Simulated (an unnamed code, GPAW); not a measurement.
# Dielectric function and optical constants of BaHg2N2 (model structure)

Aim: the dielectric function of BaHg2N2 (model structure), and the optical constants that follow from it. The structure is a model built here, which may or may not match a known phase. It was built so: All Cd replaced by Hg and P replaced by N in the P-3m1 structure of BaCd2P2. The cell is first relaxed with the unnamed code.

Main program and level: GPAW 26.7.0; DFT, RPBE, plane-wave PAW (GPAW data sets), scalar-relativistic, RPA, optical limit.

**1. The structure**

Symmetry: P-3m1, No. 164, trigonal system. The conventional cell has a = 3.903 Å, b = 3.903 Å, c = 6.697 Å, α = 90.00°, β = 90.00°, γ = 120.00°. Nearest to Hg lie 4 N at 2.35 to 2.42 Å. Nearest to Ba lie 6 N at 2.88 Å. N has 4 Hg at 2.35 to 2.42 Å and 3 Ba at 2.88 Å nearest. All Cd replaced by Hg and P replaced by N in the P-3m1 structure of BaCd2P2. Farther neighbours and most contacts between anions are not listed.

**2. Relaxation**

Spectra hang on bond lengths, so the cell is first brought to its minimum.

This step: DFT, RPBE, plane-wave PAW, default files, scalar-relativistic, relaxation (unnamed code).

input.yaml

```yaml
crystal:
  lattice:
    - [3.90250873, 0.0, 0.0]
    - [-1.95125437, 3.3796717, 0.0]
    - [0.0, 0.0, 6.6972471]
  atoms:
    - { symbol: Hg, position: [0.33333333, 0.66666667, 0.63031196] }
    - { symbol: Hg, position: [0.66666667, 0.33333333, 0.36968804] }
    - { symbol: Ba, position: [0.0, 0.0, 0.0] }
    - { symbol: "N", position: [0.33333333, 0.66666667, 0.26842855] }
    - { symbol: "N", position: [0.66666667, 0.33333333, 0.73157145] }
kpoints:
  mp_grid: { grid: [7, 7, 4] }
scf:
  occupations: { method: fermi_dirac, width: 0.05 }
hamiltonian:
  xc: rpbe
output:
  forces: true
  stress: true
relax:
  f_tol: 0.02
  max_steps: 50
  cell: {}
```

Started as:

```bash
> dft run input.yaml --threads 1 --pin off --max-ram 4096MiB --backend cpu --events-out ev --progress --plain --runs-dir out
```

Numbers of over 12 decimals in the logs are rounded to 6 here.

Log:

```text
Engine: dft, aarch64-unknown-linux-gnu
Pseudopotentials: kind: paw
Pseudopotential: Hg, paw, valence charge 20, recommended cutoff 420 eV (normal), Hg.paw
Pseudopotential: Ba, paw, valence charge 10, recommended cutoff 420 eV (normal), Ba.paw
Pseudopotential: N, paw, valence charge 5, recommended cutoff 420 eV (normal), N.paw
Functional definition: RPBE
  parameter kappa = 0.804
  parameter beta = 0.066725
  exchange = rpbe_x(kappa = kappa, mu = beta*pi^2/3)
  correlation = pbe_c(beta = beta)
Crystal: 5 atoms, lattice volume = 88.331 Å³
Basis set: ecut = 420 eV, 1727 PW (Γ), exchange–correlation on 54×54×90 points (8 copies of the dense FFT grid, shifted against one another)
Bands: 36, of which v1, the nominal top of the filled ones, is band 30 counted from 1 (29 counted from 0)
Symmetry: 12 space group operations
Space group: P-3m1 (ITA 164), of the structure as read, at distance tolerance 4.5e-5 Å
k-points: 28 of 196
Non-local potential: Hg, projectors of the file, l = 0: 3, l = 1: 2, l = 2: 2, l = 3: 1
Non-local potential: Ba, projectors of the file, l = 0: 3, l = 1: 2, l = 2: 2, l = 3: 2
Non-local potential: N, projectors of the file, l = 0: 2, l = 1: 2, l = 2: 1
PAW form: soft (Blöchl's): semilocal exchange-correlation on the pseudo side does not see the compensation charge
PAW frozen core: Hg, regenerated for the run's functional, and the local potential with it (the file was generated under x = pbe(κ = 0.804, μ = 0.219515), c = pbe(β = 0.066725))
PAW frozen core: Ba, regenerated for the run's functional, and the local potential with it (the file was generated under x = pbe(κ = 0.804, μ = 0.219515), c = pbe(β = 0.066725))
PAW frozen core: N, regenerated for the run's functional, and the local potential with it (the file was generated under x = pbe(κ = 0.804, μ = 0.219515), c = pbe(β = 0.066725))
PAW one-centre angular grid: Hg, 590 points (default); XC on 64 Gauss nodes
PAW one-centre angular grid: Ba, 194 points (default); XC on 64 Gauss nodes
PAW one-centre angular grid: N, 110 points (default); XC on 64 Gauss nodes
Initial density: superposition of atomic densities (neutral atoms: chi_scale 0, normalization atom), corrected by the library's trained network
Initial wavefunctions: pseudopotential atomic-orbital guess
Functional: x = rpbe, c = pbe(β = 0.066725)
SCF iter   1: F=—  HF=-34383.262416 eV  |F-HF|=—  |Δ(HF+E_count)|=         —  Δρ=4.11e-3  dr2=2.01e-2  ethr=1.77e-3  ⟨swp⟩=7.7  Hψ=4511  notcnv=0
preconditioner: auto → Kerker (q_TF=auto, 2.558 Å⁻¹)  [metal: Δε(μ)=0.041 eV  Ē_g=10.699 eV  σ=0.050 eV  W_gap=0.20  n_scr=22 (ndim 8)  ℏωp=25.6 eV  f_vac=0.008  D(μ)=0.32/eV (n_scr^D=0)]
SCF iter   2: F=—  HF=-34383.259241 eV  |F-HF|=—  |Δ(HF+E_count)|=   3.17e-3  Δρ=2.01e-3  dr2=5.08e-3  ethr=3.34e-5  ⟨swp⟩=2.7  Hψ=2003  notcnv=0  defer=3
SCF iter   3: F=—  HF=-34383.258571 eV  |F-HF|=—  |Δ(HF+E_count)|=   6.70e-4  Δρ=6.14e-4  dr2=7.60e-4  ethr=8.47e-6  ⟨swp⟩=2.1  Hψ=1528  notcnv=0  defer=3
SCF iter   4: F=—  HF=-34383.258518 eV  |F-HF|=—  |Δ(HF+E_count)|=   5.31e-5  Δρ=2.02e-4  dr2=5.40e-5  ethr=1.27e-6  ⟨swp⟩=2.1  Hψ=1541  notcnv=0  defer=3
SCF iter   5: F=—  HF=-34383.258449 eV  |F-HF|=—  |Δ(HF+E_count)|=   6.90e-5  Δρ=7.81e-5  dr2=8.15e-6  ethr=9.00e-8  ⟨swp⟩=2.0  Hψ=1738  notcnv=0  defer=3
SCF iter   6: F=—  HF=-34383.258463 eV  |F-HF|=—  |Δ(HF+E_count)|=   1.36e-5  Δρ=2.01e-5  dr2=4.91e-7  ethr=1.36e-8  ⟨swp⟩=2.0  Hψ=1705  notcnv=0  defer=3
SCF iter   7: F=—  HF=-34383.258464 eV  |F-HF|=—  |Δ(HF+E_count)|=   1.35e-6  Δρ=7.12e-6  dr2=1.64e-7  ethr=1.67e-10  ⟨swp⟩=5.9  Hψ=4435  notcnv=0
SCF iter   8: F=-34383.258464 eV  HF=-34383.258464 eV  |F-HF|=2.83e-8  |Δ(HF+E_count)|=   5.78e-8  Δρ=3.31e-6  dr2=3.92e-8  ethr=1.67e-10  ⟨swp⟩=4.2  Hψ=3641  notcnv=0
SCF 1 converged in 8 iterations: F = -34383.258464 eV  dr2 = 3.92e-8
  greatest PAW one-centre occupation: 1.000 electrons in one spin orbital (limit 2), on the Hg atom at site 1 (counted from 0), in its partial waves of l = 0
relax step   1: F+E_penalty+E_count = -34383.25846406 eV  Δ(F+E_penalty+E_count) = +0.000e0 eV  max|allowed force component| = 1.162e0 eV/Å  Δτ_max = 0.0000 Å  P = +13.022 GPa  Ω = 88.331 Å³  (8 SCF iters, dr2 threshold 1.00e-7 eV, accepted)
Crystal: 5 atoms, lattice volume = 100.916 Å³
Basis set: ecut = 420 eV, 1967 PW (Γ), exchange–correlation on 54×54×90 points (8 copies of the dense FFT grid, shifted against one another)
Initial density: handed on by an earlier stage of this run
Initial wavefunctions: those handed on with the density
iter 1 solved again at ethr=2.37e-3 eV; its pass at ethr=3.10e-3 eV (dr2=1.42e0 eV) is discarded
SCF iter   1: F=—  HF=-34384.115777 eV  |F-HF|=—  |Δ(HF+E_count)|=         —  Δρ=2.23e-2  dr2=1.42e0  ethr=2.37e-3  ⟨swp⟩=1.5  Hψ=6266  notcnv=0
preconditioner: auto → LDOS  [insulator: Δε(μ)=0.115 eV  Ē_g=10.289 eV  σ=0.050 eV  W_gap=0.52  n_scr=22 (ndim 8)  ℏωp=24.0 eV  f_vac=0.030  D(μ)=0.49/eV (n_scr^D=2)  ε∞_Penn≈6.4  β→1.0]
SCF iter   2: F=—  HF=-34385.014343 eV  |F-HF|=—  |Δ(HF+E_count)|=   8.99e-1  Δρ=3.66e-2  dr2=5.34e0  ethr=2.37e-3  ⟨swp⟩=4.9  Hψ=2808  notcnv=0  defer=14  recentre
SCF iter   3: F=—  HF=-34383.810868 eV  |F-HF|=—  |Δ(HF+E_count)|=    1.20e0  Δρ=3.08e-3  dr2=1.84e-2  ethr=2.37e-3  ⟨swp⟩=3.9  Hψ=2296  notcnv=0  defer=33
SCF iter   4: F=—  HF=-34383.803156 eV  |F-HF|=—  |Δ(HF+E_count)|=   7.71e-3  Δρ=1.39e-3  dr2=1.62e-3  ethr=3.06e-5  ⟨swp⟩=3.3  Hψ=2813  notcnv=0  defer=32
SCF iter   5: F=—  HF=-34383.803080 eV  |F-HF|=—  |Δ(HF+E_count)|=   7.59e-5  Δρ=3.61e-4  dr2=4.41e-5  ethr=2.70e-6  ⟨swp⟩=2.1  Hψ=1700  notcnv=0  defer=32
SCF iter   6: F=—  HF=-34383.803221 eV  |F-HF|=—  |Δ(HF+E_count)|=   1.41e-4  Δρ=6.03e-5  dr2=2.90e-6  ethr=7.34e-8  ⟨swp⟩=2.1  Hψ=1816  notcnv=0  defer=32
SCF iter   7: F=-34383.803225 eV  HF=-34383.803226 eV  |F-HF|=1.98e-7  |Δ(HF+E_count)|=   4.13e-6  Δρ=1.62e-5  dr2=2.63e-7  ethr=8.33e-10  ⟨swp⟩=5.9  Hψ=4872  notcnv=0
SCF 2 converged in 7 iterations: F = -34383.803225 eV  dr2 = 2.63e-7
relax step   2: F+E_penalty+E_count = -34383.80322533 eV  Δ(F+E_penalty+E_count) = -5.448e-1 eV  max|allowed force component| = 3.208e-1 eV/Å  Δτ_max = 0.0942 Å  P = -0.601 GPa  Ω = 100.916 Å³  energy of the carried Pulay correction = -1.514e-2 eV  (7 SCF iters, dr2 threshold 5.00e-7 eV, accepted)
Crystal: 5 atoms, lattice volume = 99.688 Å³
Basis set: ecut = 420 eV, 1955 PW (Γ), exchange–correlation on 54×54×90 points (8 copies of the dense FFT grid, shifted against one another)
iter 1 solved again at ethr=1.28e-5 eV; its pass at ethr=3.10e-3 eV (dr2=7.68e-3 eV) is discarded
SCF iter   1: F=—  HF=-34383.835710 eV  |F-HF|=—  |Δ(HF+E_count)|=         —  Δρ=3.46e-3  dr2=7.90e-3  ethr=1.28e-5  ⟨swp⟩=3.5  Hψ=5630  notcnv=0
preconditioner: auto → LDOS  [metal: Δε(μ)=0.100 eV  Ē_g=10.047 eV  σ=0.050 eV  W_gap=0.46  n_scr=22 (ndim 8)  ℏωp=24.1 eV  f_vac=0.021  D(μ)=0.52/eV (n_scr^D=2)  β→1.0]
SCF iter   2: F=—  HF=-34383.837721 eV  |F-HF|=—  |Δ(HF+E_count)|=   2.01e-3  Δρ=3.04e-3  dr2=1.37e-2  ethr=1.28e-5  ⟨swp⟩=3.0  Hψ=2034  notcnv=0
SCF iter   3: F=—  HF=-34383.834707 eV  |F-HF|=—  |Δ(HF+E_count)|=   3.01e-3  Δρ=6.94e-4  dr2=7.66e-4  ethr=1.28e-5  ⟨swp⟩=2.5  Hψ=1866  notcnv=0
SCF iter   4: F=—  HF=-34383.834562 eV  |F-HF|=—  |Δ(HF+E_count)|=   1.45e-4  Δρ=1.69e-4  dr2=5.16e-5  ethr=1.28e-6  ⟨swp⟩=2.1  Hψ=1780  notcnv=0
SCF iter   5: F=—  HF=-34383.834654 eV  |F-HF|=—  |Δ(HF+E_count)|=   9.23e-5  Δρ=5.38e-5  dr2=3.59e-6  ethr=8.60e-8  ⟨swp⟩=2.0  Hψ=1806  notcnv=0
SCF iter   6: F=-34383.834655 eV  HF=-34383.834655 eV  |F-HF|=1.59e-7  |Δ(HF+E_count)|=   5.62e-7  Δρ=1.58e-5  dr2=1.61e-7  ethr=8.33e-10  ⟨swp⟩=4.7  Hψ=5036  notcnv=0
SCF 3 converged in 6 iterations: F = -34383.834655 eV  dr2 = 1.61e-7
relax step   3: F+E_penalty+E_count = -34383.83465521 eV  Δ(F+E_penalty+E_count) = -3.143e-2 eV  max|allowed force component| = 1.444e-1 eV/Å  Δτ_max = 0.0494 Å  P = +0.021 GPa  Ω = 99.688 Å³  energy of the carried Pulay correction = -1.375e-2 eV  (6 SCF iters, dr2 threshold 5.00e-7 eV, accepted)
[... from here on, the SCF cycles and remarks between the steps are left out ...]
relax step   4: F+E_penalty+E_count = -34383.84110140 eV  Δ(F+E_penalty+E_count) = -6.446e-3 eV  max|allowed force component| = 1.253e-1 eV/Å  Δτ_max = 0.0431 Å  P = -1.006 GPa  Ω = 100.987 Å³  energy of the carried Pulay correction = -1.522e-2 eV  (6 SCF iters, dr2 threshold 5.00e-7 eV, accepted)
relax step   5: F+E_penalty+E_count = -34383.84937668 eV  Δ(F+E_penalty+E_count) = -8.275e-3 eV  max|allowed force component| = 4.314e-2 eV/Å  Δτ_max = 0.0112 Å  P = -0.131 GPa  Ω = 99.696 Å³  energy of the carried Pulay correction = -1.376e-2 eV  (5 SCF iters, dr2 threshold 5.00e-7 eV, accepted)
relax step   6: F+E_penalty+E_count = -34383.85051367 eV  Δ(F+E_penalty+E_count) = -1.137e-3 eV  max|allowed force component| = 2.001e-2 eV/Å  Δτ_max = 0.0066 Å  P = -0.009 GPa  Ω = 99.558 Å³  energy of the carried Pulay correction = -1.360e-2 eV  (6 SCF iters, dr2 threshold 1.30e-7 eV, accepted)
relax step   7: F+E_penalty+E_count = -34383.85064402 eV  Δ(F+E_penalty+E_count) = -1.304e-4 eV  max|allowed force component| = 3.508e-4 eV/Å  Δτ_max = 0.0052 Å  P = +0.000 GPa  Ω = 99.568 Å³  energy of the carried Pulay correction = -1.361e-2 eV  (6 SCF iters, dr2 threshold 2.50e-8 eV, accepted)
relax step   8: F+E_penalty+E_count = -34383.87358980 eV  Δ(F+E_penalty+E_count) = -2.295e-2 eV  max|allowed force component| = 1.675e-3 eV/Å  Δτ_max = 0.0000 Å  P = +0.288 GPa  Ω = 99.568 Å³  stress off target by 3.98e-1 GPa  SCF on the basis re-selected at this cell (its energy is not comparable with the rows above)  (8 SCF iters)
relax step   9: F+E_penalty+E_count = -34383.87361606 eV  Δ(F+E_penalty+E_count) = -2.626e-5 eV  max|allowed force component| = 1.075e-3 eV/Å  Δτ_max = 0.0026 Å  P = +0.020 GPa  Ω = 99.994 Å³  energy of the carried Pulay correction = -4.992e-4 eV  (5 SCF iters, dr2 threshold 3.96e-7 eV, accepted)
relax step  10: F+E_penalty+E_count = -34383.87358345 eV  Δ(F+E_penalty+E_count) = +3.261e-5 eV  max|allowed force component| = 2.809e-4 eV/Å  Δτ_max = 0.0003 Å  P = +0.000 GPa  Ω = 100.028 Å³  energy of the carried Pulay correction = -5.429e-4 eV  (5 SCF iters, dr2 threshold 6.64e-9 eV, accepted)
iter 1 solved again at ethr=1.61e-6 eV; its pass at ethr=3.10e-3 eV (dr2=9.65e-4 eV) is discarded
SCF iter   1: F=—  HF=-34383.873833 eV  |F-HF|=—  |Δ(HF+E_count)|=         —  Δρ=1.35e-4  dr2=4.63e-7  ethr=1.61e-6  ⟨swp⟩=3.1  Hψ=6569  notcnv=0
eigensolver tolerance schedule: the retry pair's looser diagonalisation over-reported the residual by 2083.86 of it (diagonalisation noise at an unbounded share of the residual, at the tolerance the schedule requests for it); recorded, not acted on — ethr = c·dr2/N_el stays at c = 1.0e-1
preconditioner: auto → LDOS  [metal: Δε(μ)=0.075 eV  Ē_g=10.024 eV  σ=0.050 eV  W_gap=0.36  n_scr=22 (ndim 8)  ℏωp=24.1 eV  f_vac=0.019  D(μ)=0.53/eV (n_scr^D=2)  β→1.0]
SCF iter   2: F=—  HF=-34383.874118 eV  |F-HF|=—  |Δ(HF+E_count)|=   2.86e-4  Δρ=1.54e-5  dr2=2.93e-7  ethr=7.71e-10  ⟨swp⟩=3.8  Hψ=2334  notcnv=0
SCF iter   3: F=—  HF=-34383.874118 eV  |F-HF|=—  |Δ(HF+E_count)|=   2.20e-7  Δρ=1.19e-5  dr2=1.68e-7  ethr=4.89e-10  ⟨swp⟩=2.0  Hψ=1619  notcnv=0
SCF iter   4: F=—  HF=-34383.874118 eV  |F-HF|=—  |Δ(HF+E_count)|=   1.44e-7  Δρ=4.74e-6  dr2=2.62e-8  ethr=2.80e-10  ⟨swp⟩=2.0  Hψ=1243  notcnv=0
SCF iter   5: F=—  HF=-34383.874118 eV  |F-HF|=—  |Δ(HF+E_count)|=   2.14e-8  Δρ=9.99e-7  dr2=1.59e-9  ethr=4.37e-11  ⟨swp⟩=2.0  Hψ=1569  notcnv=0
SCF iter   6: F=-34383.874118 eV  HF=-34383.874118 eV  |F-HF|=7.28e-12  |Δ(HF+E_count)|=   1.06e-9  Δρ=1.46e-7  dr2=1.82e-11  ethr=1.00e-12  ⟨swp⟩=3.8  Hψ=4592  notcnv=0
SCF 11 converged in 6 iterations: F = -34383.874118 eV  dr2 = 1.82e-11
relax step  11: F+E_penalty+E_count = -34383.87411836 eV  Δ(F+E_penalty+E_count) = -5.349e-4 eV  max|allowed force component| = 1.959e-4 eV/Å  Δτ_max = 0.0000 Å  P = +0.003 GPa  Ω = 100.028 Å³  stress off target by 1.05e-2 GPa  SCF on the basis re-selected at this cell (its energy is not comparable with the rows above)  (6 SCF iters)
basis re-selected at this cell: Δ(F+E_penalty+E_count) = -5.349e-4 eV, ΔP = +0.002 GPa vs the last step (what re-selecting the basis moved, of the pressure what is left beyond the Pulay correction that the steps carried, after the strain that the cell walked since its last selection, with what the two solves' SCF thresholds leave and, on support functions, any second-order correction that the steps lacked; it is no m [...]
SCF converged after 6 iterations
Free energy (F): -34383.874118 eV
Harris-Foulkes:  -34383.874118 eV  (|F-HF|=7.28e-12)
Internal energy: -34383.869420 eV  (E = F + TS)
E sigma→0 (E₀):  -34383.871769 eV
Entropy (-TS):   -0.004698 eV (-0.940 meV/atom)
Fermi energy:    11.315373 eV
--- Per-component energies (eV) ---
  E_band       = -848.834187
  E_kinetic    = 1623.869607
  E_local      = -7002.569624  (includes V_loc(G=0)·N_el)
  E_nonlocal   = 292.111494
  E_hartree    = 2998.208796
  E_xc         = -728.022669
  E_vxc        = -809.578936  (∫ρ·V_xc dr)
  E_paw        = -25406.826547  (= ΣΔE_a)
  E_vpaw       = -949.086143  (= ΣTr[D̂ρ^β])
  E_aug_tail   = 0.001998  (compensation charges beyond the density's cutoff)
  E_ewald      = -6160.441158
  E_core_change = -0.201316  (= ΣΔE_core)
  E_smearing   = -0.004698  (= −TS)
  E_closure    = -0.000000  (closes the sum)
  Σ components = -34383.874118   (vs F -34383.874118, Δ=0.00e0)
--- Forces (eV/Å), atoms counted from 1 ---
  atom   1  Hg    -0.00000000     0.00000000    -0.00003982
  atom   2  Hg     0.00000000    -0.00000000     0.00003982
  atom   3  Ba     0.00000000     0.00000000     0.00000000
  atom   4  N      0.00000000     0.00000000    -0.00019589
  atom   5  N     -0.00000000    -0.00000000     0.00019589
  max |Σ_I F_I| component: 2.78e-17 eV/Å
--- Stress (GPa, compression-positive) ---
       -0.001365       0.000000      -0.000000
        0.000000      -0.001365      -0.000000
       -0.000000      -0.000000       0.010516
  P = ⅓ Tr σ = 0.0026 GPa (0.026 kbar)
--- Relaxed structure (9 steps of the walk, 9 accepted, 2 SCFs on fresh bases) ---
  F+E_penalty+E_count = -34383.87411836 eV   max|allowed force component| = 1.959e-4 eV/Å   (the final SCF, on the basis selected at the relaxed cell)
  cell:  # Å, volume = 100.0282 Å³
    - [4.028505, 2.979952604202677e-9, 6.858466075341498e-18]
    - [-2.014252, 3.488787, -2.5596143789573032e-17]
    - [1.1770080563355964e-17, -4.392653841167777e-17, 7.117113]
  atoms:
    - { symbol: Hg, position: [0.333333, 0.666667, 0.646003] }
    - { symbol: Hg, position: [0.666667, 0.333333, 0.353997] }
    - { symbol: Ba, position: [0, 0, -8.029631720663409e-19] }
    - { symbol: N, position: [0.333333, 0.666667, 0.246058] }
    - { symbol: N, position: [0.666667, 0.333333, 0.753942] }
```

Wall time 47 s (1 thread of Arm Neoverse V2, shared host); peak memory 0.41 GiB.

The steps of the relaxation:

```
step  energy less that of the first step (eV)  largest force component (eV/Å)  pressure (GPa)  volume (Å³)
   1                                   0.0000                          1.1620           13.02        88.33
   2                                  -0.5448                          0.3208           -0.60       100.92
   3                                  -0.5762                          0.1444            0.02        99.69
   4                                  -0.5826                          0.1253           -1.01       100.99
   5                                  -0.5909                          0.0431           -0.13        99.70
   6                                  -0.5920                          0.0200           -0.01        99.56
   7                                  -0.5922                          0.0004            0.00        99.57
  8*                                  -0.6151                          0.0017            0.29        99.57
   9                                  -0.6152                          0.0011            0.02        99.99
  10                                  -0.6151                          0.0003            0.00       100.03
 11*                                  -0.6157                          0.0002            0.00       100.03
```

Relaxation steps marked * repeat the geometry before them on a plane-wave basis chosen anew for their cell, so energy and pressure can jump there.

Forces are held to the 12 operations that the run works with; a distortion that breaks them can't arise in this run.

```
conventional cell, symmetrised  before  after   change
                         a (Å)   3.903  4.029   +3.2 %
                         b (Å)   3.903  4.029   +3.2 %
                         c (Å)   6.697  7.117   +6.3 %
              volume (Å³/atom)   17.67  20.01  +13.2 %
```

The atoms that moved most (Å, as changes of fractional coordinates times the final cell):

```
atom     dx     dy      dz  length
  N4  0.000  0.000  -0.159   0.159
  N5  0.000  0.000   0.159   0.159
 Hg1  0.000  0.000   0.112   0.112
 Hg2  0.000  0.000  -0.112   0.112
```

Final coordinates:

```cif
data_structure
_symmetry_space_group_name_H-M 'P 1'
_symmetry_Int_Tables_number 1
_cell_length_a 4.0285
_cell_length_b 4.0285
_cell_length_c 7.1171
_cell_angle_alpha 90.000
_cell_angle_beta 90.000
_cell_angle_gamma 120.000
_cell_volume 100.03
loop_
_atom_site_label
_atom_site_type_symbol
_atom_site_fract_x
_atom_site_fract_y
_atom_site_fract_z
_atom_site_occupancy
Hg1 Hg 0.33333 0.66667 0.64600 1
Hg2 Hg 0.66667 0.33333 0.35400 1
Ba3 Ba 0.00000 0.00000 0.00000 1
N4 N 0.33333 0.66667 0.24606 1
N5 N 0.66667 0.33333 0.75394 1
```

The relaxation ends with a largest force component of 2.0e-4 eV/Å and a pressure of 0.00 GPa.

[end of part 1 of 3]

[Machine, clock and banner lines and Python warnings are left out of the logs.]

[Logs are printed without paths, hosts, clocks, repeated set-up lines and the standing remarks that a program may print on its own settings, such as how far it seeks lower states.]

[Hosts, paths, dates, database ids (printed as entryN), source tags and the programs' standing remarks are cut or masked in the printed files.]
